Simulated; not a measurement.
# What Rb3N (model cell, started as BiF3 type) distorts into, part 2 of 3

Aim: this structure of Rb3N (model cell, started as BiF3 type) is to be tested for unstable modes, and one is followed downhill.

DFT PBEsol, scalar-relativistic, plane waves, PAW.

So far, highest frequency on the path or at a solved wavevector (cm⁻¹): step 2 (phonons on a q mesh) 178. Also lowest frequency on the path (cm⁻¹): step 2 -90.1.

The structure was built from a prototype and need not be the compound's stable phase.

### 4. The mode frozen in, largest atomic shift 0.6 Å

The atoms are moved along the unstable eigenvector, the largest shift by 0.6 Å, with the cell fixed.

input.yaml reads:

```yaml
crystal:
  lattice:
    - [0.0, 3.7842650156, 3.7842650156]
    - [3.7842650156, 0.0, 3.7842650156]
    - [3.7842650156, 3.7842650156, 0.0]
  atoms:
    - { symbol: "N", position: [-0.1121126737, 0.0, 0.0] }
    - { symbol: Rb, position: [0.2514997391, 0.25, 0.25] }
    - { symbol: Rb, position: [0.7514997391, 0.75, 0.75] }
    - { symbol: Rb, position: [0.515374251, 0.5, 0.5] }
kpoints:
  mp_grid: { grid: [8, 8, 8] }
hamiltonian:
  xc: pbesol
scf:
  occupations: { method: methfessel_paxton, width: 0.15 }
output:
  forces: true
  stress: true
  eigenvalues: true
```

The run is started by

```bash
> dft run input.yaml --threads 4 --pin off --max-ram 7168MiB --backend cpu --events-out ev --progress --plain --runs-dir out
```

Numbers of over 12 decimals in the logs are rounded to 6 here.

The log of the run:

```text
[...]
Crystal: 4 atoms, lattice volume = 108.386 Å³
Basis set: ecut = 420 eV, 2085 PW (Γ), exchange–correlation on 72×72×72 points (8 copies of the dense FFT grid, shifted against one another)
Bands: 20, of which v1, the nominal top of the filled ones, is band 16 counted from 1 (15 counted from 0)
Symmetry: 4 space group operations
[...]
k-points: 95 of 512 (time reversal used)
[...]
P = ⅓ Tr σ = 0.9819 GPa (9.819 kbar)
--- Band table (eV; the first three rows and the last of 95) ---
  k-point 0: bands = [... 12 lower, -3.0631, 6.8503, 6.8724, 7.1602, 7.6306, 8.9970, 9.0647, 11.8283]
  k-point 1: bands = [... 12 lower, -3.0035, 6.6148, 6.9710, 7.1150, 8.0216, 9.1829, 9.2834, 11.4438]
  k-point 2: bands = [... 12 lower, -2.9046, 6.5385, 6.9789, 7.0647, 8.7974, 9.6749, 9.7732, 10.8643]
  k-point 94: bands = [... 12 lower, -2.7905, 6.7959, 7.0597, 7.4161, 9.3879, 9.5209, 10.3037, 10.4314]
[key lines of the parts left out:]
SCF converged after 7 iterations
Free energy (F): -10026.261638 eV
Fermi energy:    7.471390 eV
```

Run time: 2.7 s. Hardware: 4 threads of Intel Xeon 6975P-C (Granite Rapids), shared host; peak memory 0.5 GiB; 8.8 s of CPU time.

This step gave:

```
pressure                         : 0.9819 GPa
gap on the k-mesh                : 0.1739 eV
energy from the undistorted cell : -7.382 meV/atom
```

The energy, extrapolated to zero smearing, is -7.38 meV/atom against the undistorted cell.

The run ends at a pressure of 0.98 GPa, with forces up to 0.14 eV/Å.

### 5. Energy along the mode, all amplitudes (two of the runs are shown above)

An imaginary frequency means negative curvature, so the energy should fall and then rise again as anharmonic terms take over.

This step gave:

* depth at the lowest point sampled: 7.382 meV/atom
* largest atomic shift at that point: 0.6 Å

Energy from the parent against largest atomic shift:

```csv
largest atomic shift (Å),energy from the parent (meV/atom)
0.000,0
0.040,-0.083
0.080,-0.33
0.140,-0.986
0.220,-2.31
0.320,-4.39
0.450,-6.89
0.600,-7.38
```

Displacement at unit largest shift by atom:

```csv
atom,x (Å),y (Å),z (Å),size
N1,0.000,-0.707,-0.707,1.000
Rb2,0.000,0.009,0.009,0.013
Rb3,0.000,0.009,0.009,0.013
Rb4,0.000,0.097,0.097,0.137
```

The lowest of the steps tried is the last one, at 0.6 Å, 7.38 meV/atom below the parent; the bottom of the well need not coincide with a step.

### 6. Relaxing from the distorted cell

Starting from the lowest point found, all atoms and the cell are let go, so that strain and other modes of the same symmetry can join in.

Changes to input.yaml since step 4:

```diff
@@ -20 +20,6 @@
   eigenvalues: true
+relax:
+  adjacent_minimum: "off"
+  f_tol: 0.002
+  max_steps: 120
+  cell: { stress_tol: 0.03 }
```

The log of the run:

```text
[...]
Crystal: 4 atoms, lattice volume = 108.386 Å³
Basis set: ecut = 420 eV, 2085 PW (Γ), exchange–correlation on 72×72×72 points (8 copies of the dense FFT grid, shifted against one another)
Bands: 20, of which v1, the nominal top of the filled ones, is band 16 counted from 1 (15 counted from 0)
Symmetry: 4 space group operations
[...]
k-points: 95 of 512 (time reversal used)
[...]
SCF iter   1: F=—  HF=-10026.340088 eV  |F-HF|=—  |Δ(HF+E_count)|=         —  Δρ=1.81e-2  dr2=6.32e-1  ethr=1.77e-3  ⟨swp⟩=8.8  Hψ=10229  notcnv=0
[...]
SCF iter   7: F=-10026.261638 eV  HF=-10026.261638 eV  |F-HF|=1.45e-9  |Δ(HF+E_count)|=   6.52e-8  S|Δr|=    0.00e0  Δρ=1.76e-6  dr2=2.41e-9  ethr=3.13e-10  ⟨swp⟩=4.9  Hψ=7006  notcnv=0
SCF 1 converged in 7 iterations: F = -10026.261638 eV  dr2 = 2.41e-9
[...]
relax step   1: F+E_penalty+E_count = -10026.26163769 eV  Δ(F+E_penalty+E_count) = +0.000e0 eV  max|allowed force component| = 1.018e-1 eV/Å  Δτ_max = 0.0000 Å  P = +0.982 GPa  Ω = 108.386 Å³  (7 SCF iters, dr2 threshold 1.00e-7 eV, accepted)
Crystal: 4 atoms, lattice volume = 112.621 Å³
Basis set: ecut = 420 eV, 2193 PW (Γ), exchange–correlation on 72×72×72 points (8 copies of the dense FFT grid, shifted against one another)
[...]
SCF iter   7: F=-10026.317885 eV  HF=-10026.317885 eV  |F-HF|=7.34e-9  |Δ(HF+E_count)|=   7.12e-8  S|Δr|=    0.00e0  Δρ=4.68e-6  dr2=5.78e-8  ethr=1.25e-9  ⟨swp⟩=6.0  Hψ=8577  notcnv=0
SCF 2 converged in 7 iterations: F = -10026.317885 eV  dr2 = 5.78e-8
[...]
relax step   2: F+E_penalty+E_count = -10026.31788533 eV  Δ(F+E_penalty+E_count) = -5.625e-2 eV  max|allowed force component| = 6.037e-2 eV/Å  Δτ_max = 0.0761 Å  P = +0.410 GPa  Ω = 112.621 Å³  energy of the carried Pulay correction = -2.292e-3 eV  (7 SCF iters, dr2 threshold 4.00e-7 eV, accepted)
Crystal: 4 atoms, lattice volume = 116.703 Å³
Basis set: ecut = 420 eV, 2277 PW (Γ), exchange–correlation on 72×72×72 points (8 copies of the dense FFT grid, shifted against one another)
[...]
SCF iter   7: F=-10026.425573 eV  HF=-10026.425573 eV  |F-HF|=4.25e-9  |Δ(HF+E_count)|=   4.57e-8  S|Δr|=    0.00e0  Δρ=3.06e-6  dr2=1.15e-8  ethr=1.25e-9  ⟨swp⟩=6.5  Hψ=8943  notcnv=0
SCF 3 converged in 7 iterations: F = -10026.425573 eV  dr2 = 1.15e-8
relax step   3: F+E_penalty+E_count = -10026.42557279 eV  Δ(F+E_penalty+E_count) = -1.077e-1 eV  max|allowed force component| = 1.530e-1 eV/Å  Δτ_max = 0.1329 Å  P = +0.288 GPa  Ω = 116.703 Å³  energy of the carried Pulay correction = -4.420e-3 eV  (7 SCF iters, dr2 threshold 4.00e-7 eV, accepted)
[... from here on, the SCF cycles and remarks between the steps are left out ...]
relax step   4: F+E_penalty+E_count = -10026.57027986 eV  Δ(F+E_penalty+E_count) = -1.447e-1 eV  max|allowed force component| = 6.429e-2 eV/Å  Δτ_max = 0.1754 Å  P = +0.513 GPa  Ω = 119.871 Å³  energy of the carried Pulay correction = -6.019e-3 eV  (7 SCF iters, dr2 threshold 4.00e-7 eV, accepted)
relax step   5: F+E_penalty+E_count = -10026.68822738 eV  Δ(F+E_penalty+E_count) = -1.179e-1 eV  max|allowed force component| = 9.693e-2 eV/Å  Δτ_max = 0.0682 Å  P = +0.342 GPa  Ω = 122.518 Å³  energy of the carried Pulay correction = -7.322e-3 eV  (7 SCF iters, dr2 threshold 4.00e-7 eV, accepted)
relax step   6: F+E_penalty+E_count = -10026.78039329 eV  Δ(F+E_penalty+E_count) = -9.217e-2 eV  max|allowed force component| = 1.105e-1 eV/Å  Δτ_max = 0.1090 Å  P = +0.658 GPa  Ω = 122.371 Å³  energy of the carried Pulay correction = -7.251e-3 eV  (6 SCF iters, dr2 threshold 4.00e-7 eV, accepted)
relax step   7: F+E_penalty+E_count = -10026.85171314 eV  Δ(F+E_penalty+E_count) = -7.132e-2 eV  max|allowed force component| = 2.304e-1 eV/Å  Δτ_max = 0.1376 Å  P = +0.190 GPa  Ω = 123.403 Å³  energy of the carried Pulay correction = -7.751e-3 eV  (6 SCF iters, dr2 threshold 4.00e-7 eV, accepted)
relax step   8: F+E_penalty+E_count = -10026.89710462 eV  Δ(F+E_penalty+E_count) = -4.539e-2 eV  max|allowed force component| = 1.741e-1 eV/Å  Δτ_max = 0.1101 Å  P = +0.709 GPa  Ω = 124.447 Å³  energy of the carried Pulay correction = -8.253e-3 eV  (6 SCF iters, dr2 threshold 4.00e-7 eV, accepted)
relax step   9: F+E_penalty+E_count = -10026.92760894 eV  Δ(F+E_penalty+E_count) = -3.050e-2 eV  max|allowed force component| = 2.294e-2 eV/Å  Δτ_max = 0.0587 Å  P = -0.010 GPa  Ω = 128.492 Å³  energy of the carried Pulay correction = -1.016e-2 eV  (6 SCF iters, dr2 threshold 4.00e-7 eV, accepted)
relax step  10: F+E_penalty+E_count = -10026.92865024 eV  Δ(F+E_penalty+E_count) = -1.041e-3 eV  max|allowed force component| = 4.473e-3 eV/Å  Δτ_max = 0.0127 Å  P = +0.010 GPa  Ω = 128.276 Å³  energy of the carried Pulay correction = -1.006e-2 eV  (6 SCF iters, dr2 threshold 3.29e-8 eV, accepted)
relax step  11: F+E_penalty+E_count = -10026.92862760 eV  Δ(F+E_penalty+E_count) = +2.264e-5 eV  max|allowed force component| = 7.594e-4 eV/Å  Δτ_max = 0.0019 Å  P = -0.004 GPa  Ω = 128.369 Å³  energy of the carried Pulay correction = -1.010e-2 eV  (6 SCF iters, dr2 threshold 1.25e-9 eV, accepted)
relax step  12: F+E_penalty+E_count = -10027.12053873 eV  Δ(F+E_penalty+E_count) = -1.919e-1 eV  max|allowed force component| = 4.553e-3 eV/Å  Δτ_max = 0.0000 Å  P = +1.177 GPa  Ω = 128.369 Å³  stress off target by 1.86e0 GPa  SCF on the basis re-selected at this cell (its energy is not comparable with the rows above)  (9 SCF iters)
relax step  13: F+E_penalty+E_count = -10027.20407444 eV  Δ(F+E_penalty+E_count) = -8.354e-2 eV  max|allowed force component| = 2.483e-2 eV/Å  Δτ_max = 0.0474 Å  P = +0.740 GPa  Ω = 136.965 Å³  energy of the carried Pulay correction = -3.802e-3 eV  (6 SCF iters, dr2 threshold 4.00e-7 eV, accepted)
relax step  14: F+E_penalty+E_count = -10027.26146731 eV  Δ(F+E_penalty+E_count) = -5.739e-2 eV  max|allowed force component| = 1.836e-2 eV/Å  Δτ_max = 0.0342 Å  P = +0.540 GPa  Ω = 143.031 Å³  energy of the carried Pulay correction = -6.318e-3 eV  (7 SCF iters, dr2 threshold 4.00e-7 eV, accepted)
relax step  15: F+E_penalty+E_count = -10027.29552001 eV  Δ(F+E_penalty+E_count) = -3.405e-2 eV  max|allowed force component| = 6.005e-3 eV/Å  Δτ_max = 0.0303 Å  P = +0.294 GPa  Ω = 149.393 Å³  energy of the carried Pulay correction = -8.848e-3 eV  (7 SCF iters, dr2 threshold 4.00e-7 eV, accepted)
relax step  16: F+E_penalty+E_count = -10027.30706191 eV  Δ(F+E_penalty+E_count) = -1.154e-2 eV  max|allowed force component| = 1.329e-2 eV/Å  Δτ_max = 0.0356 Å  P = +0.033 GPa  Ω = 156.734 Å³  energy of the carried Pulay correction = -1.164e-2 eV  (7 SCF iters, dr2 threshold 4.00e-7 eV, accepted)
relax step  17: F+E_penalty+E_count = -10027.30730382 eV  Δ(F+E_penalty+E_count) = -2.419e-4 eV  max|allowed force component| = 3.396e-3 eV/Å  Δτ_max = 0.0070 Å  P = -0.018 GPa  Ω = 157.430 Å³  energy of the carried Pulay correction = -1.190e-2 eV  (7 SCF iters, dr2 threshold 3.22e-8 eV, accepted)
relax step  18: F+E_penalty+E_count = -10027.30770655 eV  Δ(F+E_penalty+E_count) = -4.027e-4 eV  max|allowed force component| = 3.945e-3 eV/Å  Δτ_max = 0.0058 Å  P = +0.017 GPa  Ω = 156.888 Å³  energy of the carried Pulay correction = -1.171e-2 eV  (6 SCF iters, dr2 threshold 1.31e-8 eV, accepted)
relax step  19: F+E_penalty+E_count = -10027.30767332 eV  Δ(F+E_penalty+E_count) = +3.323e-5 eV  max|allowed force component| = 2.171e-4 eV/Å  Δτ_max = 0.0006 Å  P = +0.001 GPa  Ω = 157.015 Å³  energy of the carried Pulay correction = -1.175e-2 eV  (8 SCF iters, dr2 threshold 9.73e-10 eV, accepted)
relax step  20: F+E_penalty+E_count = -10027.36717141 eV  Δ(F+E_penalty+E_count) = -5.950e-2 eV  max|allowed force component| = 1.767e-3 eV/Å  Δτ_max = 0.0000 Å  P = +0.384 GPa  Ω = 157.015 Å³  stress off target by 6.54e-1 GPa  SCF on the basis re-selected at this cell (its energy is not comparable with the rows above)  (9 SCF iters)
relax step  21: F+E_penalty+E_count = -10027.38758375 eV  Δ(F+E_penalty+E_count) = -2.041e-2 eV  max|allowed force component| = 3.882e-3 eV/Å  Δτ_max = 0.0335 Å  P = +0.227 GPa  Ω = 164.938 Å³  energy of the carried Pulay correction = -3.551e-3 eV  (7 SCF iters, dr2 threshold 4.00e-7 eV, accepted)
relax step  22: F+E_penalty+E_count = -10027.39498460 eV  Δ(F+E_penalty+E_count) = -7.401e-3 eV  max|allowed force component| = 5.447e-3 eV/Å  Δτ_max = 0.0332 Å  P = +0.077 GPa  Ω = 173.033 Å³  energy of the carried Pulay correction = -8.630e-3 eV  (7 SCF iters, dr2 threshold 4.00e-7 eV, accepted)
relax step  23: F+E_penalty+E_count = -10027.39362553 eV  Δ(F+E_penalty+E_count) = +1.359e-3 eV  max|allowed force component| = 8.503e-3 eV/Å  Δτ_max = 0.0238 Å  P = +0.002 GPa  Ω = 178.365 Å³  energy of the carried Pulay correction = -1.289e-2 eV  (7 SCF iters, dr2 threshold 8.17e-8 eV, accepted)
relax step  24: F+E_penalty+E_count = -10027.39372505 eV  Δ(F+E_penalty+E_count) = -9.952e-5 eV  max|allowed force component| = 3.941e-3 eV/Å  Δτ_max = 0.0018 Å  P = -0.003 GPa  Ω = 178.330 Å³  energy of the carried Pulay correction = -1.286e-2 eV  (6 SCF iters, dr2 threshold 4.52e-9 eV, accepted)
relax step  25: F+E_penalty+E_count = -10027.39394511 eV  Δ(F+E_penalty+E_count) = -2.201e-4 eV  max|allowed force component| = 4.486e-4 eV/Å  Δτ_max = 0.0021 Å  P = -0.001 GPa  Ω = 178.088 Å³  energy of the carried Pulay correction = -1.266e-2 eV  (8 SCF iters, dr2 threshold 9.71e-10 eV, accepted)
relax step  26: F+E_penalty+E_count = -10027.41219421 eV  Δ(F+E_penalty+E_count) = -1.825e-2 eV  max|allowed force component| = 1.619e-3 eV/Å  Δτ_max = 0.0000 Å  P = +0.047 GPa  Ω = 178.088 Å³  stress off target by 1.32e-1 GPa  SCF on the basis re-selected at this cell (its energy is not comparable with the rows above)  (9 SCF iters)
relax step  27: F+E_penalty+E_count = -10027.41302119 eV  Δ(F+E_penalty+E_count) = -8.270e-4 eV  max|allowed force component| = 8.649e-4 eV/Å  Δτ_max = 0.0113 Å  P = +0.033 GPa  Ω = 180.388 Å³  energy of the carried Pulay correction = -8.172e-4 eV  (7 SCF iters, dr2 threshold 4.38e-8 eV, accepted)
relax step  28: F+E_penalty+E_count = -10027.41261874 eV  Δ(F+E_penalty+E_count) = +4.025e-4 eV  max|allowed force component| = 1.522e-3 eV/Å  Δτ_max = 0.0164 Å  P = +0.004 GPa  Ω = 183.693 Å³  energy of the carried Pulay correction = -2.125e-3 eV  (7 SCF iters, dr2 threshold 1.70e-8 eV, accepted)
relax step  29: F+E_penalty+E_count = -10027.41259279 eV  Δ(F+E_penalty+E_count) = +2.595e-5 eV  max|allowed force component| = 5.010e-4 eV/Å  Δτ_max = 0.0006 Å  P = -0.001 GPa  Ω = 183.773 Å³  energy of the carried Pulay correction = -2.159e-3 eV  (9 SCF iters, accepted)
Basis set: ecut = 420 eV, 3623 PW (Γ), exchange–correlation on 108×108×108 points (8 copies of the dense FFT grid, shifted against one another)
[...]
SCF iter   9: F=-10027.415131 eV  HF=-10027.415131 eV  |F-HF|=1.82e-12  |Δ(HF+E_count)|=  5.46e-12  S|Δr|=    0.00e0  Δρ=8.73e-9  dr2=1.45e-13  ethr=1.00e-12  ⟨swp⟩=6.0  Hψ=8446  notcnv=0
SCF 30 converged in 9 iterations: F = -10027.415131 eV  dr2 = 1.45e-13
relax step  30: F+E_penalty+E_count = -10027.41513124 eV  Δ(F+E_penalty+E_count) = -2.538e-3 eV  max|allowed force component| = 7.377e-4 eV/Å  Δτ_max = 0.0000 Å  P = +0.003 GPa  Ω = 183.773 Å³  stress off target by 2.13e-2 GPa  SCF on the basis re-selected at this cell (its energy is not comparable with the rows above)  (9 SCF iters)
[...]
SCF converged after 9 iterations
[...]
Free energy (F): -10027.415131 eV
[...]
Internal energy: -10027.429333 eV  (E = F + TS)
E sigma→0 (E₀):  -10027.418682 eV
Entropy (-TS):   0.014201 eV (3.550 meV/atom)
Fermi energy:    3.410592 eV
[...]
--- Forces (eV/Å), atoms counted from 1 ---
  atom   1  N     -0.00000000     0.00058376     0.00058376
  atom   2  Rb     0.00073771    -0.00039427    -0.00039427
  atom   3  Rb    -0.00073771    -0.00039427    -0.00039427
  atom   4  Rb     0.00000000     0.00020479     0.00020479
  max |Σ_I F_I| component: 3.78e-9 eV/Å
--- Stress (GPa, compression-positive) ---
        0.021308       0.000000       0.000000
        0.000000      -0.005752      -0.000590
        0.000000      -0.000590      -0.005752
  P = ⅓ Tr σ = 0.0033 GPa (0.033 kbar)
--- Band table (eV; the first three rows and the last of 95) ---
  k-point 0: bands = [... 12 lower, -6.6052, 2.3870, 2.9897, 2.9938, 3.4306, 5.0305, 5.5250, 5.5664]
  k-point 1: bands = [... 12 lower, -6.5553, 2.4378, 3.0607, 3.0811, 3.5001, 5.0680, 5.5999, 5.7181]
  k-point 2: bands = [... 12 lower, -6.5309, 2.6048, 3.1585, 3.1816, 3.7407, 5.2149, 5.8666, 6.1241]
  k-point 94: bands = [... 12 lower, -6.6381, 2.8984, 3.1748, 3.2068, 5.1003, 5.3646, 5.6049, 5.9507]
--- Relaxed structure (26 steps of the walk, 26 accepted, 4 SCFs on fresh bases) ---
  F+E_penalty+E_count = -10027.41513124 eV   max|allowed force component| = 7.377e-4 eV/Å   (the final SCF, on the basis selected at the relaxed cell)
  cell:  # Å, volume = 183.7728 Å³
    - [0, 5.403321, 5.403321]
    - [6.278381, 1.347367, 4.055954]
    - [6.278381, 4.055954, 1.347367]
  atoms:
    - { symbol: N, position: [-0.149591, 0.0, 0.0] }
    - { symbol: Rb, position: [0.127364, 0.359119, 0.359119] }
    - { symbol: Rb, position: [0.845602, 0.640881, 0.640881] }
    - { symbol: Rb, position: [0.582887, 0.5, 0.5] }
```

Run time: 1.9 min. Hardware: 4 threads; peak memory 0.77 GiB.

The steps of the relaxation (22 of 30):

```csv
step,energy less that of the first step (eV),largest force component (eV/Å),pressure (GPa),volume (Å³)
1,0.0000,0.1018,0.98,108.39
2,-0.0562,0.0604,0.41,112.62
4,-0.3086,0.0643,0.51,119.87
5,-0.4266,0.0969,0.34,122.52
7,-0.5901,0.2304,0.19,123.40
8,-0.6355,0.1741,0.71,124.45
9,-0.6660,0.0229,-0.01,128.49
11,-0.6670,0.0008,0.00,128.37
12*,-0.8589,0.0046,1.18,128.37
13,-0.9424,0.0248,0.74,136.97
15,-1.0339,0.0060,0.29,149.39
16,-1.0454,0.0133,0.03,156.73
18,-1.0461,0.0039,0.02,156.89
19,-1.0460,0.0002,0.00,157.02
20*,-1.1055,0.0018,0.38,157.02
22,-1.1333,0.0054,0.08,173.03
23,-1.1320,0.0085,0.00,178.36
24,-1.1321,0.0039,0.00,178.33
26*,-1.1506,0.0016,0.05,178.09
27,-1.1514,0.0009,0.03,180.39
29,-1.1510,0.0005,0.00,183.77
30*,-1.1535,0.0007,0.00,183.77
```

Relaxation steps marked * repeat the geometry before them on a plane-wave basis chosen anew for their cell, so energy and pressure can jump there. Other such steps can lie between the rows shown.

Forces are held to the 4 operations that the run works with; a distortion that breaks them can't arise in this run.

```csv
cell as run,before,after,change
a (Å),5.352,7.641,+42.8 %
b (Å),5.352,7.595,+41.9 %
c (Å),5.352,7.595,+41.9 %
α (°),60.00,29.21,-51.3 %
β (°),60.00,59.80,-0.3 %
γ (°),60.00,59.80,-0.3 %
volume (Å³/atom),27.10,45.94,+69.6 %
```

The atoms that moved most (Å, as changes of fractional coordinates times the final cell):

```csv
atom,dx,dy,dz,length
Rb2,1.370,-0.081,-0.081,1.375
Rb3,-1.370,-0.081,-0.081,1.375
Rb4,0.000,0.365,0.365,0.516
N1,0.000,-0.203,-0.203,0.286
```

Final coordinates:

```xyz
4
Lattice="0.0000 5.4033 5.4033 6.2784 1.3474 4.0560 6.2784 4.0560 1.3474" Properties=species:S:1:pos:R:3 pbc="T T T"
N     0.0000   -0.8083   -0.8083
Rb    4.5094    2.6286    2.6286
Rb    8.0474    8.0319    8.0319
Rb    6.2784    5.8512    5.8512
```

This step gave:

- pressure: 0.003268 GPa
- volume per atom: 45.94 Å³
- gap on the k-mesh: 0 eV

The distorted start has space group Imm2; the relaxation ends in Imm2.

(Continued in part 3 of 3.)

[Logs are printed without paths, hosts, clocks, repeated set-up lines and the standing remarks that a program may print on its own settings, such as how far it seeks lower states.]

[Hosts, paths, dates, database ids (printed as entryN), source tags and the programs' standing remarks are cut or masked in the printed files.]
